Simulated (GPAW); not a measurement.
Some values are withheld and marked by numbers in brackets.

```xyz
3
Lattice="4.517 0.000 0.000 -2.258 3.912 0.000 0.000 0.000 16.985" Properties=species:S:1:pos:R:3 subject="1T-SrClBr monolayer in an electric field" method="GPAW, PAW setups; slab in vacuum (and 2 further levels or steps)" program="GPAW 26.7.0" settings_of_one_run="mode pw, cutoff 400 eV, PBE, k mesh (9, 9), fermi-dirac smearing, smearing width 0.05 eV, nbands 160, dipole on, probe 4.8 Å, vac 7 Å" cost="10 runs, 21 min in all on 1 thread of Intel Xeon Platinum 8259CL at 2.50GHz (Skylake/Cascade Lake), shared host (the runs of this entry)" notes="The levels nearest the Fermi level on the mesh lie 5.30 eV apart, so the slab is gapped there: the smearing puts the Fermi level inside the gap, and from either face the ionisation energy is the work function plus 2.5 eV. Both are Kohn-Sham levels on the mesh, and semilocal gaps are too small, so the affinity tends to come out too large and the ionisation energy too small. The relaxation of atoms and cell ran in a fully periodic cell without the dipole layer, so the atoms of this polar layer felt a small spurious field. The layer’s cell and atoms come from the relaxation; spin-orbit coupling and temperature are left out." work_function_upper_and_lower_face_fermi_level_placed_in_the_gap_by_the_smearing="4.897 and 5.328 eV" ionisation_energy_from_the_upper_face_highest_filled_level_on_the_mesh="7.42 eV" electron_affinity_from_the_upper_face_lowest_empty_kohn_sham_level_on_the_mesh="2.12 eV" dipole_along_the_normal="0.0420 e Å" induced_dipole_per_field="[1]" out_of_plane_polarisability_per_area_alpha_eps_0_a="3.76 Å"
Br    2.258    1.304    7.000
Sr    0.000    0.000    8.627
Cl    0.000    2.608    9.985
```

**Question.** What are the withheld values?

[1] induced dipole per field (1T-SrClBr monolayer): 0.367 e Å per V/Å. The field induces 0.367 e Å per V/Å, a polarisable thickness α/(ε0 A) of 3.76 Å beside 2.99 Å between the outermost nuclei. A perfect conductor would give the distance between its two image planes; a dielectric of thickness t gives t(1 - 1/ε).

[Logs are printed without paths, hosts, clocks, repeated set-up lines and the standing remarks that a program may print on its own settings, such as how far it seeks lower states.]

[Hosts, paths, dates, database ids (printed as entryN), source tags and the programs' standing remarks are cut or masked in the printed files.]
